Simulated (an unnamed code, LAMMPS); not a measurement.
# Amorphous SiO1.8 (101 atoms): cost and accuracy of settings, part 3 of 3

Aim: see how far forces, energy, pressure and gap of amorphous SiO1.8 (101 atoms) move when the settings change, and what each change costs. A setting counts as converged where the r.m.s. difference of forces stays under 1 % of the r.m.s. force.

unnamed code; Kohn-Sham DFT, PBE, PAW (set soft_2), plane waves.

The cell: 36 Si and 65 O. The quench rate of 20 K/ps far exceeds what a furnace or splat quench reaches. The network of bonds at the start is that of the classical potential that made the cell. Only the Γ point is sampled, in a cell whose shortest periodic width is 12 Å.

So far. Step 7 (Functional r2SCAN (500 eV)): Forces differ from the reference by 172 meV/Å r.m.s., 11 % of their size; the pressure by -4.5 GPa and the gap by -0.029 eV. It took 77 s and 14 cycles; the reference's time can't be set against it, since the two runs asked for unlike analyses. Step 8 (Other settings): Forces differ from the reference by 17 meV/Å r.m.s., 1.0 % of their size, over a tolerance of 1 %; the energy by +0.14 meV/atom.

### 10. The reference in detail

With the settings judged, the reference run is read for its physics.

Neighbours are counted within 2.16 Å (O-Si), 2.51 Å (Si-Si).

Length of the force by element and coordination:

| element | coordination | atoms | mean length of the force (eV/Å) | spread | least | most |
| --- | --- | --- | --- | --- | --- | --- |
| O | all | 65 | 2.00 | 1.61 | 0.238 | 7.04 |
| O | 2 | 58 | 1.94 | 1.64 | 0.238 | 7.04 |
| O | 3 | 7 | 2.51 | 1.28 | 0.871 | 4.19 |
| Si | all | 36 | 2.85 | 1.35 | 0.765 | 5.92 |
| Si | 3 | 8 | 3.43 | 1.18 | 1.69 | 4.89 |
| Si | 4 | 25 | 2.76 | 1.40 | 0.765 | 5.92 |
| Si | 5 | 3 | 2.04 | 0.596 | 1.27 | 2.72 |

Löwdin charges by element and coordination (they lack the spilled electrons, 0.076 e an atom on average):

| element | coordination | atoms | mean charge (e) | spread | least | most |
| --- | --- | --- | --- | --- | --- | --- |
| O | all | 65 | -0.759 | 0.0265 | -0.819 | -0.705 |
| O | 2 | 58 | -0.763 | 0.0244 | -0.819 | -0.705 |
| O | 3 | 7 | -0.722 | 0.0091 | -0.739 | -0.709 |
| Si | all | 36 | 1.58 | 0.183 | 1.12 | 1.77 |
| Si | 3 | 8 | 1.32 | 0.113 | 1.12 | 1.46 |
| Si | 4 | 25 | 1.65 | 0.125 | 1.34 | 1.77 |
| Si | 5 | 3 | 1.72 | 0.0143 | 1.70 | 1.74 |

Density of states as counts of states in windows of 1 eV (from the Fermi level), total and the larger projections:

| from (eV) | to (eV) | total | O p | Si p | Si s |
| --- | --- | --- | --- | --- | --- |
| -18 | -14 | 0.0 | 0.0 | 0.0 | 0.0 |
| -14 | -13 | 12.9 | 8.4 | 0.7 | 3.3 |
| -13 | -12 | 18.0 | 12.0 | 1.2 | 4.0 |
| -12 | -11 | 23.1 | 16.2 | 2.5 | 3.5 |
| -11 | -10 | 28.4 | 21.1 | 4.4 | 2.0 |
| -10 | -9 | 35.4 | 27.5 | 6.4 | 0.7 |
| -9 | -8 | 32.5 | 26.3 | 5.0 | 0.4 |
| -8 | -7 | 30.1 | 24.7 | 3.7 | 0.2 |
| -7 | -6 | 66.6 | 59.0 | 4.6 | 0.3 |
| -6 | -5 | 65.0 | 60.1 | 2.7 | 0.2 |
| -5 | -4 | 42.4 | 39.6 | 1.5 | 0.2 |
| -4 | -3 | 25.0 | 22.6 | 1.1 | 0.5 |
| -3 | -2 | 7.3 | 6.8 | 0.2 | 0.1 |
| -2 | -1 | 9.3 | 5.4 | 0.9 | 1.9 |
| -1 | 0 | 8.5 | 1.5 | 2.0 | 3.3 |
| 0 | 1 | 16.7 | 3.0 | 8.1 | 3.4 |
| 1 | 2 | 13.0 | 2.0 | 6.4 | 2.5 |
| 2 | 3 | 22.9 | 2.9 | 9.8 | 4.8 |
| 3 | 4 | 27.7 | 3.4 | 12.9 | 3.6 |
| 4 | 5 | 40.0 | 4.4 | 18.3 | 3.9 |

Between -26 and -18 eV lie 130 more states.

The levels nearest the highest filled one (over half full), pooled over k-points and spins:

| level less the highest filled one (eV) | occupation |
| --- | --- |
| -1.11 | 2 |
| -1.02 | 2 |
| -0.723 | 2 |
| -0.352 | 2 |
| -0.179 | 2 |
| 0 | 2 |
| 0.166 | 0 |
| 0.255 | 0 |
| 0.427 | 0 |
| 0.462 | 0 |
| 0.592 | 0 |
| 0.718 | 0 |

Electrostatic potential energy in the bc plane at fractional x = 0.264, with atoms of Si and O within 0.2 Å of it. With pseudopotentials it is smooth inside the atoms' cores, unlike the true potential.

Values in eV, 13 rows by 16 columns, each cell a mean:
```
  8   3 -35 -17   6   5  -7 -24  -3   7   9  10  10  10   9   9
  8   6   1   5   4  -2 -21 -32   6   9   9  10  10  10  10   9
  9   8   7   6 -11 -40 -27   1   9   9  10  10  10  10  10  10
  9   9   8   6  -4 -24 -15   5   9   9  10  10  10  10  10  10
  9   9   8   8   7   1 -12   7   9   3  -5   8   9  10  10   9
  7   7   7   7   7   6   5   8   8 -14 -33   3   8   6   4   5
  3   1  -7  -8  -2   5   5   7   8   7   5   8   6 -15 -34 -13
-34 -17 -27 -12   3   7   7   8   8   8   9   9   1 -21 -34 -19
-17  -5  -2   2   6   6   7   8   8   9   8   6 -26 -30   1   1
  4   4   6   6   3  -2   3   7   8   8   6  -5 -20  -5   7   7
  8   5   5   4   1 -11  -1   5   7   8   6 -10 -26  -3   7   9
  9   7   2  -8 -10 -40 -19 -12  -1   7   8   4   3   7   9  10
  9   8  -5  -8  -1  -3 -22 -42 -21   5   9   9  10  10   9   9
```
Columns run along b (11.6 Å; values clipped at the 3rd and 97th percentile), rows up along c (11.6 Å). Atoms in or near the plane, at fractional coordinates: Si at (0.89, 0.45), Si at (0.46, 0.02), Si at (0.35, 0.78), O at (0.03, 0.39), O at (0.63, 0.58), O at (0.44, 0.88), O at (0.16, 0.96), O at (0.34, 0.11), O at (0.81, 0.34).

Valence density in the bc plane at fractional x = 0.264, with atoms of Si and O within 0.2 Å of it. It is the smooth field of the valence electrons, not physical close to the nuclei.

Ten steps, logarithmic in the rise over the least value, from '0' (0.0 e/Å³) to '9' (6.3 e/Å³), each cell a mean:
```
012589974211345543210000000000000
012589863112468763100000000000000
001345532223589974100000000000000
000112223333578853100000000000000
000000123332345421000000000000000
000000012322233210000000000000000
000000001234543200000000000000000
000000000135675310112221000000000
000000000135776311246653100111000
000000001123554211479985211122110
100011233222221101469974212233321
211223456532110001245543122344332
444334577532100000112211123332234
887543555421000000000000134442346
998643333211000000000001367764357
786433333211111000000002589974335
443222333322222100000012478863222
222222233233332100000012355542111
122332212233332100000123333321111
123443222356542110000134554321100
013443323589863211100135654321100
001233334689964333211124443211000
001234433466654233321011221000000
001367653223333223210000000000000
```
Columns run along b (11.6 Å), rows up along c (11.6 Å). Atoms in or near the plane, at fractional coordinates: Si at (0.89, 0.45), Si at (0.46, 0.02), Si at (0.35, 0.78), O at (0.03, 0.39), O at (0.63, 0.58), O at (0.44, 0.88), O at (0.16, 0.96), O at (0.34, 0.11), O at (0.81, 0.34).

Mean Löwdin charges: O -0.76, Si +1.58 e (they miss 1.4 % of the electrons, so they add up to more than the cell's charge). Just under the Fermi level the largest share is Si s (39 % of the projected weight), just over it Si p (64 % of the projected weight).

### 11. Distances and neighbours

These statistics describe the geometry on which the runs were made.

Density 2.19 g/cm³, 15.43 Å³ an atom.

g(r), total and by pair (bins of 0.2 Å):

| r (Å) | total | O-O | O-Si | Si-Si |
| --- | --- | --- | --- | --- |
| 1.60 | 4.72 | 0.00 | 10.30 | 0.00 |
| 1.80 | 1.25 | 0.00 | 2.72 | 0.00 |
| 2.00 | 0.09 | 0.22 | 0.00 | 0.00 |
| 2.20 | 0.10 | 0.25 | 0.00 | 0.00 |
| 2.40 | 0.36 | 0.81 | 0.00 | 0.16 |
| 2.60 | 1.26 | 3.03 | 0.00 | 0.00 |
| 2.80 | 1.20 | 2.71 | 0.10 | 0.24 |
| 3.00 | 0.80 | 1.13 | 0.29 | 1.50 |
| 3.20 | 1.08 | 0.32 | 0.52 | 5.59 |
| 3.40 | 0.66 | 0.53 | 0.79 | 0.59 |
| 3.60 | 0.78 | 0.57 | 1.20 | 0.00 |
| 3.80 | 0.97 | 0.48 | 1.56 | 0.46 |
| 4.00 | 0.97 | 0.68 | 1.42 | 0.30 |
| 4.20 | 1.21 | 1.00 | 1.53 | 0.81 |
| 4.40 | 1.11 | 1.03 | 1.25 | 0.89 |
| 4.60 | 0.92 | 0.85 | 0.90 | 1.22 |
| 4.80 | 0.83 | 1.04 | 0.66 | 0.74 |
| 5.00 | 1.08 | 1.50 | 0.71 | 0.99 |
| 5.20 | 1.01 | 1.25 | 0.74 | 1.23 |
| 5.40 | 1.09 | 1.27 | 0.93 | 1.06 |
| 5.60 | 1.02 | 0.91 | 1.00 | 1.46 |

Bonds by pair of elements; cutoffs follow the first minimum of g(r), held within bounds set by covalent radii, and pairs that aren't listed don't count as bonded:

| pair A-B | cutoff (Å) | bonds | mean length (Å) | spread (Å) | shortest (Å) | B about A | A about B |
| --- | --- | --- | --- | --- | --- | --- | --- |
| O-Si | 2.16 | 137 | 1.67 | 0.04 | 1.62 | 2.11 | 3.81 |
| Si-Si | 2.51 | 1 | 2.44 | 0 | 2.44 | 0.056 | 0.056 |

How many atoms have how many bonded neighbours:

| element | mean | 2 | 3 | 4 | 5 |
| --- | --- | --- | --- | --- | --- |
| O | 2.11 | 58 | 7 | 0 | 0 |
| Si | 3.86 | 0 | 8 | 25 | 3 |

Oxygen atoms by the number of network formers (Si, P, Ge, B, Al, As, Ga) bound to them:

| network formers bound to O | O atoms | per cent |
| --- | --- | --- |
| 0 | 0 | 0 |
| 1 | 0 | 0 |
| 2 | 58 | 89.2 |
| 3 | 7 | 10.8 |

Network units: each former by its oxygen neighbours and how many of them bridge to another former:

| former | O neighbours | bridging O | atoms |
| --- | --- | --- | --- |
| Si | 3 | 3 | 10 |
| Si | 4 | 4 | 23 |
| Si | 5 | 5 | 3 |

Rings of the network by King's shortest-path rule, up to 12 atoms, one path for each pair of neighbours; H, halogens, alkali and alkaline-earth atoms are left out, and the last column divides by all other atoms, bonded or not:

| ring size (atoms) | rings | per network atom |
| --- | --- | --- |
| 6 | 2 | 0.02 |
| 7 | 1 | 0.01 |
| 8 | 13 | 0.129 |
| 9 | 1 | 0.01 |
| 10 | 11 | 0.109 |
| 11 | 1 | 0.01 |
| 12 | 27 | 0.267 |

By these cutoffs 89 % of O atoms have 2 and 69 % of Si atoms have 4 bonded neighbours. 89 % of the oxygens bridge two formers (Si) and 0 % are non-bridging; 11 % join three. The commonest Si unit has 4 oxygens, 4 of them shared with other formers (23 of 36 atoms). Rings of 12 atoms are the most common (48 % of those counted); sizes run from 6 to 12, where the search stops.

A closer look about Si34, which has 3 bonded neighbours where the commonest count for Si is 4: 13 atoms, nearest first, numbered in the order of the input, with positions taken from that point.

| atom | x | y | z | distance (Å) | bonds | Löwdin charge (e) | Fx | Fy | Fz (eV/Å) |
| --- | --- | --- | --- | --- | --- | --- | --- | --- | --- |
| Si34 | 0.00 | 0.00 | 0.00 | 0.00 | 3 | 1.39 | 0.56 | -1.09 | -1.15 |
| O78 | 0.83 | -0.84 | -1.15 | 1.65 | 2 | -0.72 | -1.76 | 1.71 | 1.92 |
| O48 | 0.96 | 1.16 | 0.73 | 1.67 | 2 | -0.74 | 1.79 | 1.23 | 0.24 |
| O58 | -1.62 | -0.35 | 0.35 | 1.69 | 2 | -0.75 | -0.68 | -0.47 | -0.26 |
| Si11 | 2.52 | 1.55 | 1.19 | 3.19 | 4 | 1.69 | 0.07 | 2.02 | -0.94 |
| Si8 | 1.72 | -0.95 | -2.59 | 3.26 | 5 | 1.70 | 1.13 | -2.47 | 0.09 |
| Si2 | -2.89 | -1.30 | 0.96 | 3.32 | 4 | 1.55 | 2.93 | 1.38 | 3.00 |
| O68 | 0.93 | 0.42 | -3.22 | 3.37 | 2 | -0.73 | 0.35 | 1.67 | -0.45 |
| O100 | 0.54 | 1.45 | 3.39 | 3.72 | 2 | -0.76 | 0.22 | -0.42 | 0.73 |
| O46 | 2.63 | -2.08 | -1.72 | 3.77 | 2 | -0.78 | 0.85 | -4.59 | 4.01 |
| O70 | -2.14 | -2.50 | 1.87 | 3.78 | 2 | -0.78 | 0.31 | 0.12 | -0.08 |
| O39 | 2.86 | 0.48 | 2.47 | 3.81 | 3 | -0.74 | -3.03 | 1.35 | 1.68 |
| O66 | 3.63 | 1.27 | 0.02 | 3.85 | 2 | -0.76 | -0.12 | -0.81 | -0.02 |

The column of bonds counts only the pairs O-Si within 2.16 Å, Si-Si within 2.51 Å; other neighbours, such as metal atoms beside each other in a compound, aren't counted, and periodic images can show an atom twice.

### 12. Results

```yaml
free_energy_per_atom: -592.3051 eV/atom
pressure: 0.7835 GPa
r_m_s_force_component: 1.612 eV/Å
spacing_of_highest_filled_and_lowest_empty_level: 0.1659 eV
wall_time_of_the_6_dft_runs: 7.1 min
```

No finished run tests a higher cutoff or a denser k-mesh on its own, so convergence there is open. Of the numerical variants, support functions medium (0.040 %) stays within 1 % of the reference; scf.occupations.method = "methfessel_paxton" and scf.occupations.width = 0.1 (1.0 %) lies over 1 %. Among the changes of functional, dispersion, potentials or spin set against this reference, functional r2SCAN (500 eV) moves the forces most, by 172 meV/Å r.m.s. (11 %). At 101 atoms the run with support functions medium takes roughly 7.4 times the time of plane waves (whose run also made extra analyses, so the like-for-like ratio is larger), in 16 SCF cycles against 15. In energy the support functions at preset levels lie below plane waves at 420 eV. Their grid holds more waves than that cutoff, so part of the difference is likely the reference's own basis error.

The highest filled and lowest empty levels differ by 0.166 eV (at Γ alone); a semilocal functional tends to put such gaps too low. In a disordered cell it changes from sample to sample, and tail or defect levels can set it. With the cutoffs above, 89 % of O atoms have 2 and 69 % of Si atoms have 4 bonded neighbours. 89 % of the oxygens bridge two formers (Si) and 0 % are non-bridging; 11 % join three.

What to keep in mind: The geometry was minimised with a classical potential after classical dynamics and isn't relaxed at this level: its force components are 1.6 eV/Å r.m.s. The stress is far from hydrostatic: its diagonal is -1.2, 1.1, 2.5 GPa, compression counted positive.

Wall times in the study that this comes from, which may hold more runs than are used here (Si36O65, 101 atoms), on shared hosts:

| program | run | level | k-mesh | cutoff | hardware | runs | wall time |
| --- | --- | --- | --- | --- | --- | --- | --- |
| unnamed code | SCF and DOS | PBE | 1×1×1 | 420 eV | 4 threads of Arm Neoverse V1 | 2 | 28 to 30 s each |
| unnamed code | SCF and DOS | PBE, medium-accuracy support functions | 1×1×1 | 464 eV | 4 threads of Arm Neoverse V1 | 1 | 3.7 min |
| unnamed code | SCF and DOS | BLYP | 1×1×1 | 420 eV | 4 threads of Arm Neoverse V1 | 1 | 27 s |
| unnamed code | SCF and DOS | – | 1×1×1 | 420 eV | 4 threads of Arm Neoverse V1 | 1 | 45 s |
| unnamed code | SCF and DOS | r2SCAN | 1×1×1 | 500 eV | 4 threads of Arm Neoverse V1 | 1 | 77 s |

[Logs are printed without paths, hosts, clocks, repeated set-up lines and the standing remarks that a program may print on its own settings, such as how far it seeks lower states.]

[Hosts, paths, dates, database ids (printed as entryN), source tags and the programs' standing remarks are cut or masked in the printed files.]
